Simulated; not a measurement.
## 2H-WSSe monolayer in a perpendicular field

What dipole does a perpendicular field induce in the 2H-WSSe monolayer, and does the gap follow? A positive field points along +c.

Calculated with an electronic-structure code; plane-wave DFT, PBE-D3(BJ), built-in PAW (set soft_1); PAW set soft_1.

### Step 1. The starting structure

The cell holds 3 atoms: 1 Se, 1 W and 1 S. Cell: a = 3.250 Å, b = 3.250 Å, c = 38.205 Å, α = 90.0°, β = 90.0°, γ = 120.0°. Vacuum lies along c.

### Step 2. Relaxing the slab

The starting cell is a guess, so the in-plane lattice and the atoms are relaxed first, with the slab cut off from its images along the normal.

Input file input.yaml:

```yaml
crystal:
  lattice:
    - [3.25, 0.0, 0.0]
    - [-1.625, 2.8145825623, 0.0]
    - [0.0, 0.0, 38.2048128075]
  atoms:
    - { symbol: Se, position: [0.3333333333, 0.6666666667, 0.4528225302] }
    - { symbol: W, position: [0.0, 0.0, 0.5028350755] }
    - { symbol: S, position: [0.3333333333, 0.6666666667, 0.5471774698] }
  periodic: [true, true, false]
kpoints:
  mp_grid: { grid: [12, 12, 1] }
hamiltonian:
  xc: pbe
  dispersion: d3bj
  pseudopotentials: { kind: paw, paw: { folder: soft_1 } }
scf:
  occupations: { method: fermi_dirac, width: 0.05 }
  convergence: { dr2_threshold: 1.0e-09 }
relax:
  f_tol: 0.004
  max_steps: 90
  cell: {}
output:
  write_potential: true
  write_density: true
  volumetric_format: npy
```

Run with:

```sh
$ dft run input.yaml --threads 2 --pin off --max-ram 3072MiB --backend cpu --events-out ev --progress --plain --runs-dir out
```

Numbers of over 12 decimals in the logs are rounded to 6 here.

Output:

```text
Warning: relax.cell: scf.convergence.dr2_threshold = 1e-9 eV is looser than the 1.62082495149e-10 eV advised for a relaxation that steers and ends on the stress (1e-10 eV for each atom of the cell: 3, times the square of relax.cell.stress_2d_tol = 0.05 N/m over 13.6 Å (the atoms' height at the walk's start and 5 Å past either face), 3.675e-2 GPa, over a crystal's default 0.05). What an SCF threshold leaves in a stress goes as its square root, and in the free energy as the threshold itself, and one threshold admits the most on a small cell: [figures from the program's tests cut] Set scf.convergence.dr2_threshold to 1.62082495149e-10 eV or tighter. [rest of the remark cut]
Engine: dft, aarch64-unknown-linux-gnu
Pseudopotentials: kind: paw
Pseudopotential: Se, paw, valence charge 16, recommended cutoff 420 eV (normal), soft_1/Se.paw
Pseudopotential: W, paw, valence charge 14, recommended cutoff 420 eV (normal), soft_1/W.paw
Pseudopotential: S, paw, valence charge 6, recommended cutoff 420 eV (normal), soft_1/S.paw
Functional definition: PBE
  parameter kappa = 0.804
  parameter beta = 0.066725
  exchange = pbe_x(kappa = kappa, mu = beta*pi^2/3)
  correlation = pbe_c(beta = beta)
Crystal: 3 atoms, lattice volume = 349.474 Å³
Basis set: ecut = 420 eV, 6943 PW (Γ), exchange–correlation on 48×48×512 points (8 copies of the dense FFT grid, shifted against one another)
Bands: 22, of which v1, the nominal top of the filled ones, is band 18 counted from 1 (17 counted from 0)
Symmetry: 6 space group operations
Space group: P3m1 (ITA 156), of the structure as read, at distance tolerance 7.0e-5 Å
k-points: 19 of 144 (time reversal used)
Non-local potential: Se, projectors of the file, l = 0: 2, l = 1: 2, l = 2: 3, l = 3: 1
Non-local potential: W, projectors of the file, l = 0: 3, l = 1: 2, l = 2: 2, l = 3: 1
Non-local potential: S, projectors of the file, l = 0: 2, l = 1: 2, l = 2: 1
PAW form: soft (Blöchl's): semilocal exchange-correlation on the pseudo side does not see the compensation charge
PAW one-centre angular grid: Se, 590 points (default); XC on 64 Gauss nodes
PAW one-centre angular grid: W, 590 points (default); XC on 64 Gauss nodes
PAW one-centre angular grid: S, 110 points (default); XC on 64 Gauss nodes
Initial density: superposition of atomic densities (neutral atoms: chi_scale 0, normalization atom)
Initial wavefunctions: pseudopotential atomic-orbital guess
Functional: x = pbe(κ = 0.804, μ = 0.219515), c = pbe(β = 0.066725)
SCF iter   1: F=—  HF=-16759.955008 eV  |F-HF|=—  |Δ(HF+E_count)|=         —  Δρ=1.67e-2  dr2=1.68e0  ethr=3.10e-3  ⟨swp⟩=17.2  Hψ=3606  notcnv=0
preconditioner: auto → Resta (q_TF=auto, 1.868 Å⁻¹)  ε∞=2.1  [insulator: Δε(μ)=1.327 eV  Ē_g=8.055 eV  σ=0.050 eV  W_gap=1.00  n_scr=22 (ndim 8)  ℏωp=8.4 eV  f_vac=0.798  D(μ)=0.00/eV (n_scr^D=0)  ε∞_Penn≈2.1  vacuum switching on, ρ_ref=4.7e-3 e/Å³]
SCF iter   2: F=—  HF=-16759.797123 eV  |F-HF|=—  |Δ(HF+E_count)|=   1.58e-1  Δρ=1.01e-2  dr2=2.92e0  ethr=3.10e-3  ⟨swp⟩=4.4  Hψ=1008  notcnv=0
SCF iter   3: F=—  HF=-16759.686015 eV  |F-HF|=—  |Δ(HF+E_count)|=   1.11e-1  Δρ=7.41e-3  dr2=1.59e0  ethr=3.10e-3  ⟨swp⟩=4.1  Hψ=774  notcnv=0
SCF iter   4: F=—  HF=-16759.593945 eV  |F-HF|=—  |Δ(HF+E_count)|=   9.21e-2  Δρ=5.53e-3  dr2=3.00e-1  ethr=3.10e-3  ⟨swp⟩=2.0  Hψ=670  notcnv=0
SCF iter   5: F=—  HF=-16759.560829 eV  |F-HF|=—  |Δ(HF+E_count)|=   3.31e-2  Δρ=2.26e-3  dr2=3.14e-2  ethr=8.33e-4  ⟨swp⟩=3.1  Hψ=666  notcnv=0
SCF iter   6: F=—  HF=-16759.560877 eV  |F-HF|=—  |Δ(HF+E_count)|=   4.78e-5  Δρ=7.28e-4  dr2=5.48e-3  ethr=8.71e-5  ⟨swp⟩=3.2  Hψ=828  notcnv=0
SCF iter   7: F=—  HF=-16759.560401 eV  |F-HF|=—  |Δ(HF+E_count)|=   4.76e-4  Δρ=1.98e-4  dr2=2.02e-4  ethr=1.52e-5  ⟨swp⟩=2.4  Hψ=636  notcnv=0
SCF iter   8: F=—  HF=-16759.560386 eV  |F-HF|=—  |Δ(HF+E_count)|=   1.54e-5  Δρ=3.85e-5  dr2=6.35e-6  ethr=5.62e-7  ⟨swp⟩=3.5  Hψ=922  notcnv=0
SCF iter   9: F=—  HF=-16759.560402 eV  |F-HF|=—  |Δ(HF+E_count)|=   1.57e-5  Δρ=1.53e-5  dr2=1.04e-6  ethr=1.76e-8  ⟨swp⟩=3.5  Hψ=907  notcnv=0
SCF iter  10: F=—  HF=-16759.560402 eV  |F-HF|=—  |Δ(HF+E_count)|=   4.34e-7  Δρ=3.33e-6  dr2=4.30e-8  ethr=2.88e-9  ⟨swp⟩=3.1  Hψ=911  notcnv=0
SCF iter  11: F=—  HF=-16759.560402 eV  |F-HF|=—  |Δ(HF+E_count)|=   4.15e-9  Δρ=7.04e-7  dr2=2.20e-9  ethr=1.19e-10  ⟨swp⟩=4.1  Hψ=1045  notcnv=0
SCF iter  12: F=—  HF=-16759.560402 eV  |F-HF|=—  |Δ(HF+E_count)|=   3.85e-9  Δρ=2.79e-7  dr2=1.79e-9  ethr=2.78e-12  ⟨swp⟩=13.3  Hψ=3352  notcnv=0
SCF iter  13: F=—  HF=-16759.560402 eV  |F-HF|=—  |Δ(HF+E_count)|=  9.90e-10  Δρ=3.06e-7  dr2=3.91e-9  ethr=4.96e-12  ⟨swp⟩=2.0  Hψ=545  notcnv=0
SCF iter  14: F=-16759.560402 eV  HF=-16759.560402 eV  |F-HF|=2.04e-10  |Δ(HF+E_count)|=  2.47e-10  Δρ=4.06e-8  dr2=3.68e-12  ethr=2.78e-12  ⟨swp⟩=9.7  Hψ=2723  notcnv=0
SCF 1 converged in 14 iterations: F = -16759.560402 eV  dr2 = 3.68e-12
  greatest PAW one-centre occupation: 1.000 electrons in one spin orbital (limit 2), on the Se atom at site 0 (counted from 0), in its partial waves of l = 2
relax step   1: F+E_penalty+E_count = -16759.56040210 eV  Δ(F+E_penalty+E_count) = +0.000e0 eV  max|allowed force component| = 2.696e0 eV/Å  Δτ_max = 0.0000 Å  P = -6.502 N/m  Ω = 349.474 Å³  fix = [c, alpha, beta]  reactions: c +0.000 N/m  (14 SCF iters, accepted)
Crystal: 3 atoms, lattice volume = 346.526 Å³
Basis set: ecut = 420 eV, 6907 PW (Γ), exchange–correlation on 48×48×512 points (8 copies of the dense FFT grid, shifted against one another)
Initial density: handed on by an earlier stage of this run
Initial wavefunctions: those handed on with the density
iter 1 solved again at ethr=6.82e-4 eV; its pass at ethr=3.10e-3 eV (dr2=2.45e-1 eV) is discarded
SCF iter   1: F=—  HF=-16760.115792 eV  |F-HF|=—  |Δ(HF+E_count)|=         —  Δρ=6.32e-3  dr2=2.48e-1  ethr=6.82e-4  ⟨swp⟩=2.2  Hψ=3939  notcnv=0
preconditioner: auto → Resta (q_TF=auto, 1.871 Å⁻¹)  ε∞=2.0  [insulator: Δε(μ)=1.639 eV  Ē_g=8.422 eV  σ=0.050 eV  W_gap=1.00  n_scr=22 (ndim 8)  ℏωp=8.5 eV  f_vac=0.814  D(μ)=0.00/eV (n_scr^D=0)  ε∞_Penn≈2.0  vacuum switching on, ρ_ref=5.1e-3 e/Å³]
SCF iter   2: F=—  HF=-16760.105393 eV  |F-HF|=—  |Δ(HF+E_count)|=   1.04e-2  Δρ=4.41e-3  dr2=2.14e-1  ethr=6.82e-4  ⟨swp⟩=3.8  Hψ=798  notcnv=0
SCF iter   3: F=—  HF=-16760.074003 eV  |F-HF|=—  |Δ(HF+E_count)|=   3.14e-2  Δρ=1.99e-3  dr2=1.40e-2  ethr=5.95e-4  ⟨swp⟩=3.0  Hψ=765  notcnv=0
SCF iter   4: F=—  HF=-16760.077570 eV  |F-HF|=—  |Δ(HF+E_count)|=   3.57e-3  Δρ=1.26e-3  dr2=5.04e-2  ethr=3.88e-5  ⟨swp⟩=3.9  Hψ=976  notcnv=0
[...]
preconditioner: auto → Resta (q_TF=auto, 1.873 Å⁻¹)  ε∞=2.0  [insulator: Δε(μ)=1.794 eV  Ē_g=8.521 eV  σ=0.050 eV  W_gap=1.00  n_scr=22 (ndim 8)  ℏωp=8.5 eV  f_vac=0.811  D(μ)=0.00/eV (n_scr^D=0)  ε∞_Penn≈2.0  vacuum switching on, ρ_ref=5.3e-3 e/Å³]
SCF iter   2: F=—  HF=-16760.088227 eV  |F-HF|=—  |Δ(HF+E_count)|=   1.55e-4  Δρ=5.18e-4  dr2=7.70e-3  ethr=7.37e-6  ⟨swp⟩=3.3  Hψ=771  notcnv=0  recentre
SCF iter   3: F=—  HF=-16760.087700 eV  |F-HF|=—  |Δ(HF+E_count)|=   5.27e-4  Δρ=4.25e-4  dr2=1.17e-3  ethr=7.37e-6  ⟨swp⟩=2.5  Hψ=638  notcnv=0
SCF iter   4: F=—  HF=-16760.087556 eV  |F-HF|=—  |Δ(HF+E_count)|=   1.43e-4  Δρ=1.02e-4  dr2=2.27e-5  ethr=3.26e-6  ⟨swp⟩=2.6  Hψ=602  notcnv=0
SCF iter   5: F=—  HF=-16760.087580 eV  |F-HF|=—  |Δ(HF+E_count)|=   2.36e-5  Δρ=4.48e-5  dr2=1.11e-5  ethr=6.31e-8  ⟨swp⟩=3.6  Hψ=964  notcnv=0
SCF iter   6: F=—  HF=-16760.087580 eV  |F-HF|=—  |Δ(HF+E_count)|=   3.95e-7  Δρ=2.15e-5  dr2=1.55e-6  ethr=3.07e-8  ⟨swp⟩=2.9  Hψ=647  notcnv=0
SCF iter   7: F=—  HF=-16760.087579 eV  |F-HF|=—  |Δ(HF+E_count)|=   1.26e-6  Δρ=6.45e-6  dr2=1.60e-7  ethr=4.32e-9  ⟨swp⟩=4.0  Hψ=1040  notcnv=0
SCF iter   8: F=—  HF=-16760.087579 eV  |F-HF|=—  |Δ(HF+E_count)|=   1.61e-8  Δρ=2.29e-6  dr2=1.29e-8  ethr=4.45e-10  ⟨swp⟩=3.7  Hψ=955  notcnv=0
SCF iter   9: F=-16760.087579 eV  HF=-16760.087579 eV  |F-HF|=4.55e-9  |Δ(HF+E_count)|=   1.79e-8  Δρ=4.95e-7  dr2=9.05e-10  ethr=2.78e-12  ⟨swp⟩=11.4  Hψ=3936  notcnv=0
SCF 3 converged in 9 iterations: F = -16760.087579 eV  dr2 = 9.05e-10
  Residual-converged pass: ⟨swp⟩=1.1  Hψ=496  notcnv=0  max |occ|·‖R‖ = 7.0e-9 eV (tolerance 1.0e-8 eV)  dr2=9.05e-10  dr2_onsite=1.10e-10  max |Δocc| = 1.7e-20
relax step   3: F+E_penalty+E_count = -16760.08757907 eV  Δ(F+E_penalty+E_count) = -1.460e-2 eV  max|allowed force component| = 6.415e-2 eV/Å  Δτ_max = 0.0205 Å  P = -0.175 N/m  Ω = 343.621 Å³  energy of the carried Pulay correction = +2.051e-4 eV  fix = [c, alpha, beta]  reactions: c +0.000 N/m  (9 SCF iters, accepted)
[...]
relax step   4: F+E_penalty+E_count = -16760.08775445 eV  Δ(F+E_penalty+E_count) = -1.754e-4 eV  max|allowed force component| = 1.326e-2 eV/Å  Δτ_max = 0.0030 Å  P = +0.050 N/m  Ω = 343.236 Å³  energy of the carried Pulay correction = +2.187e-4 eV  fix = [c, alpha, beta]  reactions: c +0.000 N/m  (8 SCF iters, accepted)
[...]
relax step   5: F+E_penalty+E_count = -16760.08776002 eV  Δ(F+E_penalty+E_count) = -5.571e-6 eV  max|allowed force component| = 1.077e-3 eV/Å  Δτ_max = 0.0005 Å  P = +0.000 N/m  Ω = 343.336 Å³  energy of the carried Pulay correction = +2.151e-4 eV  fix = [c, alpha, beta]  reactions: c +0.000 N/m  (6 SCF iters, accepted)
Initial wavefunctions: pseudopotential atomic-orbital guess (no wavefunctions were taken with the density)
iter 1 solved again at ethr=4.15e-7 eV; its pass at ethr=3.10e-3 eV (dr2=1.49e-4 eV) is discarded
SCF iter   1: F=—  HF=-16760.087479 eV  |F-HF|=—  |Δ(HF+E_count)|=         —  Δρ=1.23e-5  dr2=9.74e-8  ethr=4.15e-7  ⟨swp⟩=6.2  Hψ=5627  notcnv=0
eigensolver tolerance schedule: the retry pair's looser diagonalisation over-reported the residual by 1533.20 of it (diagonalisation noise at 0.26 of the residual, at the tolerance the schedule requests for it); recorded, not acted on — ethr = c·dr2/N_el stays at c = 1.0e-1
SCF iter   2: F=—  HF=-16760.087498 eV  |F-HF|=—  |Δ(HF+E_count)|=   1.89e-5  Δρ=6.42e-6  dr2=4.96e-8  ethr=2.71e-10  ⟨swp⟩=5.4  Hψ=1431  notcnv=0
SCF iter   3: F=—  HF=-16760.087498 eV  |F-HF|=—  |Δ(HF+E_count)|=   2.18e-8  Δρ=3.15e-6  dr2=5.47e-8  ethr=1.38e-10  ⟨swp⟩=3.3  Hψ=716  notcnv=0
SCF iter   4: F=—  HF=-16760.087498 eV  |F-HF|=—  |Δ(HF+E_count)|=  4.91e-10  Δρ=1.07e-6  dr2=2.11e-8  ethr=1.38e-10  ⟨swp⟩=2.6  Hψ=549  notcnv=0
SCF iter   5: F=—  HF=-16760.087498 eV  |F-HF|=—  |Δ(HF+E_count)|=   1.11e-9  Δρ=5.62e-7  dr2=3.52e-9  ethr=5.87e-11  ⟨swp⟩=2.8  Hψ=575  notcnv=0
SCF iter   6: F=-16760.087498 eV  HF=-16760.087498 eV  |F-HF|=3.27e-10  |Δ(HF+E_count)|=  2.91e-10  Δρ=2.74e-7  dr2=3.19e-10  ethr=2.78e-12  ⟨swp⟩=14.2  Hψ=3700  notcnv=0
SCF 6 converged in 6 iterations: F = -16760.087498 eV  dr2 = 3.19e-10
relax step   6: F+E_penalty+E_count = -16760.08749802 eV  Δ(F+E_penalty+E_count) = +2.620e-4 eV  max|allowed force component| = 9.213e-4 eV/Å  Δτ_max = 0.0000 Å  P = +0.004 N/m  Ω = 343.336 Å³  fix = [c, alpha, beta]  reactions: c +0.000 N/m  stress off target by 4.45e-3 N/m on what of the cell is left free  SCF on the basis re-selected at this cell (its energy is not comparable with the rows above)  (6 SCF iters)
basis re-selected at this cell: Δ(F+E_penalty+E_count) = +2.620e-4 eV, ΔP = +0.004 N/m vs the last step (what re-selecting the basis moved, of the pressure what is left beyond the Pulay correction that the steps carried, after the strain that the cell walked since its last selection, with what the two solves' SCF thresholds leave and, on support functions, any second-order correction that the steps lacked; it is no m [...]
WARN: The output density's exchange-correlation potential varies sharply where the density is thin. Do not read a vacuum level from v_tot or v_xc, or from such a field of the output density. On a cell that repeats whose density bears no net charge and no dipole along the vacuum's axis use v_es (v_loc + v_h of the components); under efield.dipole_correction with no amplitude use v_es + v_field, which holds any externa [...]
SCF converged after 6 iterations
Free energy (F): -16760.087498 eV
Harris-Foulkes:  -16760.087498 eV  (|F-HF|=3.27e-10)
Internal energy: -16760.087498 eV  (E = F + TS)
E sigma→0 (E₀):  -16760.087498 eV
Fermi energy:    -4.526867 eV
--- Per-component energies (eV) ---
  E_band       = -1141.875432
  E_kinetic    = 639.199700
  E_local      = -108506.528057  (includes V_loc(G=0)·N_el)
  E_nonlocal   = -345.130124
  E_hartree    = 53917.566639
  E_xc         = -442.231666
  E_vxc        = -405.206080  (∫ρ·V_xc dr)
  E_paw        = -11316.022758  (= ΣΔE_a)
  E_vpaw       = -359.344920  (= ΣTr[D̂ρ^β])
  E_aug_tail   = -0.000218  (compensation charges beyond the density's cutoff)
  E_ewald      = 49294.030274
  E_disp       = -0.971289  (pairwise vdW)
  E_smearing   = -0.000000  (= −TS)
  E_closure    = -0.000000  (closes the sum)
  Σ components = -16760.087498   (vs F -16760.087498, Δ=0.00e0)
--- Forces (eV/Å), atoms counted from 1 ---
  atom   1  Se     0.00000000    -0.00000000     0.00060572
  atom   2  W      0.00000000     0.00000000     0.00031811
  atom   3  S      0.00000000     0.00000000    -0.00092006
  max |Σ_I F_I| component: 3.78e-6 eV/Å
--- 2D stress c σ (N/m, compression-positive) ---
        0.004449       0.000000      -0.000000
        0.000000       0.004449      -0.000000
       -0.000000      -0.000000       0.000000
  P = ½ c Tr σ = 0.0044 N/m
--- Band table (eV; the first three rows and the last of 19) ---
  k-point 0: bands = [... 14 lower, -7.7015, -6.6052, -6.6052, -5.5443, -2.4167, -2.4167, -2.1752, -2.1752]
  k-point 1: bands = [... 14 lower, -7.8370, -6.7592, -6.6422, -5.5787, -2.6232, -2.5314, -2.3703, -2.1497]
  k-point 2: bands = [... 14 lower, -7.8159, -7.0250, -6.8239, -5.7926, -3.2021, -2.6172, -2.5804, -1.7345]
  k-point 18: bands = [... 14 lower, -9.1918, -8.6926, -7.7693, -5.3921, -3.5786, -2.3271, -1.5750, -0.0565]
  the weakly bound empty levels are not read free of the cell's end (no_gap_told)
--- Relaxed structure (5 steps of the walk, 5 accepted, 1 SCFs on fresh bases) ---
  F+E_penalty+E_count = -16760.08749802 eV   max|allowed force component| = 9.213e-4 eV/Å   (the final SCF, on the basis selected at the relaxed cell)
  cell:  # Å, volume = 343.3363 Å³
    - [3.221332, 0.0, 0]
    - [-1.610666, 2.789755, 0]
    - [0, 0, 38.2048128075]
  atoms:
    - { symbol: Se, position: [0.333333, 0.666667, 0.457502] }
    - { symbol: W, position: [0, -3.700743415524894e-17, 0.502476] }
    - { symbol: S, position: [0.333333, 0.666667, 0.542857] }
```

Run time: 52 s. Hardware: 2 threads of Arm Neoverse V1, shared host; peak memory 0.59 GiB.

The steps of the relaxation:

| step | energy less that of the first step (eV) | largest force component (eV/Å) | volume (Å³) |
| --- | --- | --- | --- |
| 1 | 0.0000 | 2.6957 | 349.47 |
| 2 | -0.5126 | 0.8753 | 346.53 |
| 3 | -0.5272 | 0.0641 | 343.62 |
| 4 | -0.5274 | 0.0133 | 343.24 |
| 5 | -0.5274 | 0.0011 | 343.34 |
| 6* | -0.5271 | 0.0009 | 343.34 |

Relaxation steps marked * repeat the geometry before them on a plane-wave basis chosen anew for their cell, so energy and pressure can jump there.

Forces are held to the 6 operations that the run works with; a distortion that breaks them can't arise in this run.

| cell as run | before | after | change |
| --- | --- | --- | --- |
| a (Å) | 3.250 | 3.221 | -0.9 % |
| b (Å) | 3.250 | 3.221 | -0.9 % |

The atoms that moved most (Å, along periodic axes as changes of fractional coordinates times the final cell, across vacuum about the mean position):

| atom | dx | dy | dz | length |
| --- | --- | --- | --- | --- |
| Se1 | 0.000 | 0.000 | 0.179 | 0.179 |
| S3 | 0.000 | 0.000 | -0.165 | 0.165 |
| W2 | 0.000 | 0.000 | -0.014 | 0.014 |

The relaxed structure:

```
Se W S
1.0
     3.22133    0.00000    0.00000
    -1.61067    2.78976    0.00000
     0.00000    0.00000   38.20481
Se W S
1 1 1
Direct
  0.33333 0.66667 0.45750
  0.00000 0.00000 0.50248
  0.33333 0.66667 0.54286
```

The lattice constant a goes from 3.250 to 3.221 Å.

[end of part 1 of 2]

[Logs are printed without paths, hosts, clocks, repeated set-up lines and the standing remarks that a program may print on its own settings, such as how far it seeks lower states.]

[Hosts, paths, dates, database ids (printed as entryN), source tags and the programs' standing remarks are cut or masked in the printed files.]

[Maps of the electrostatic potential energy from the program leave out the sawtooth potential of an applied field or a dipole correction, so their vacuum need not be flat; planar profiles and work functions include it.]
